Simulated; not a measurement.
# I(V) of Cr(110) + 2 layers Fe(110) / 4.0 Å vacuum / Cr(110)

Aim: the current through Cr(110) + 2 layers Fe(110) / 4.0 Å vacuum / Cr(110) against voltage, with the density solved under bias.

Method: plane-wave DFT, PBE, PAW files, collinear spin; density and current solved under bias between two reservoirs (Landauer), atoms on ideal sites; PAW set soft_1.

The cell holds 26 atoms: 24 Cr and 2 Fe. Its edges and angles: a = 2.498 Å, b = 2.498 Å, c = 66.886 Å, α = 90.0°, β = 90.0°, γ = 109.5°. It derives from Cr and Fe. Regions: left lead, 14 atoms (12 Cr and 2 Fe); right lead, 12 atoms (12 Cr). Vacuum lies along c.

- conductance at 0 V: 1.9e14 S/m²
- current density at -1 V: -1.11e14 A/m²
- current density at -0.5 V: -6.37e13 A/m²
- current density at 0.5 V: 5.75e13 A/m²
- current density at 1 V: 8.68e13 A/m²
- voltage drop at 1 V: 0.896 V

In words: The junction passes 8.7e13 A/m² at 1 V and has a conductance of 1.9e14 S/m² at 0 V. With 0.14 G0 per surface cell the junction lies between tunnelling and contact. 89.6 % of the bias falls between the cuts in the two leads at 1 V, the rest at the reservoirs. From 0.5 to 1 V in size, I/V changes by a factor of 0.75 on the positive branch (sublinear) and 0.87 on the negative one (near linear). The conductance at 0 V is 1.6 times I/V at 0.5 V: the 0 V transmission averaged over ±0.25 eV is 0.13; the step from there to 0.087 is the change of the transmission under bias. At ±1 V the current is 1.3 times larger when the upper lead has the higher Fermi level, and the half mesh gives the same sense (1.2). The leads' potential fails to repeat by up to 124 meV, more than the few hundredths of an eV wanted. On every other k-point the current differs by up to 19 % (at -1 V), so the mesh isn't converged. One magnetic start was tried, and the two spins conduct in parallel without mixing. Fe(110) is stretched by 0.61 % in plane to fit Cr(110), at its own atomic volume.

**Question.** Which input and command would start the first run of this session?

The input that was used:

Contents of input.yaml:

```yaml
crystal:
  lattice:
    - [1.44195, -2.0392252463, 0.0]
    - [1.44195, 2.0392252463, 0.0]
    - [0.0, 0.0, 66.8863728309]
  atoms:
    - { symbol: Cr, position: [0.0, 0.0, 0.1046550994] }
    - { symbol: Cr, position: [0.5, 0.5, 0.1351430024] }
    - { symbol: Cr, position: [0.0, 0.0, 0.1656309054] }
    - { symbol: Cr, position: [0.5, 0.5, 0.1961188084] }
    - { symbol: Cr, position: [0.0, 0.0, 0.2266067114] }
    - { symbol: Cr, position: [0.5, 0.5, 0.2570946144] }
    - { symbol: Cr, position: [0.0, 0.0, 0.2875825174] }
    - { symbol: Cr, position: [0.5, 0.5, 0.3180704204] }
    - { symbol: Cr, position: [0.0, 0.0, 0.3485583234] }
    - { symbol: Cr, position: [0.5, 0.5, 0.3790462264] }
    - { symbol: Cr, position: [0.0, 0.0, 0.4095341293] }
    - { symbol: Cr, position: [0.5, 0.5, 0.4400220323] }
    - { symbol: Fe, position: [0.0, 0.0, 0.4702356738], spin: 3.0 }
    - { symbol: Fe, position: [0.5, 0.5, 0.5001750537], spin: 3.0 }
    - { symbol: Cr, position: [0.5, 0.5, 0.5599779677] }
    - { symbol: Cr, position: [0.0, 0.0, 0.5904658707] }
    - { symbol: Cr, position: [0.5, 0.5, 0.6209537736] }
    - { symbol: Cr, position: [0.0, 0.0, 0.6514416766] }
    - { symbol: Cr, position: [0.5, 0.5, 0.6819295796] }
    - { symbol: Cr, position: [0.0, 0.0, 0.7124174826] }
    - { symbol: Cr, position: [0.5, 0.5, 0.7429053856] }
    - { symbol: Cr, position: [0.0, 0.0, 0.7733932886] }
    - { symbol: Cr, position: [0.5, 0.5, 0.8038811916] }
    - { symbol: Cr, position: [0.0, 0.0, 0.8343690946] }
    - { symbol: Cr, position: [0.5, 0.5, 0.8648569976] }
    - { symbol: Cr, position: [0.0, 0.0, 0.8953449006] }
magnetization:
  spin_polarized: true
kpoints:
  mp_grid: { grid: [8, 8, 1] }
hamiltonian:
  xc: pbe
  pseudopotentials: { kind: paw, paw: { folder: soft_1 } }
scf:
  occupations: { method: fermi_dirac, width: 0.1 }
  max_iter: 80
output:
  current_voltage:
    leads: [[5, 7], [19, 21]]
    bias: [0.5, -0.5, 1.0, -1.0]
    kmesh: [18, 18]
    de: 0.036
    electrode_ends: [13, 14]
  write_potential: true
  write_density: true
  volumetric_format: npy
  elf: true
```

The run is started by

```
> dft run input.yaml --threads 8 --pin off --max-ram 15360MiB --backend cpu --events-out ev --progress --plain --runs-dir out
```

The run (SCF and current under bias, PBE, spin-polarised, Cr12Fe, 26 atoms, k-mesh 8×8×1, cutoff 420 eV) took 3.1 h on 4 threads of Arm Neoverse V1, shared host.

[Logs are printed without paths, hosts, clocks, repeated set-up lines and the standing remarks that a program may print on its own settings, such as how far it seeks lower states.]

[Hosts, paths, dates, database ids (printed as entryN), source tags and the programs' standing remarks are cut or masked in the printed files.]
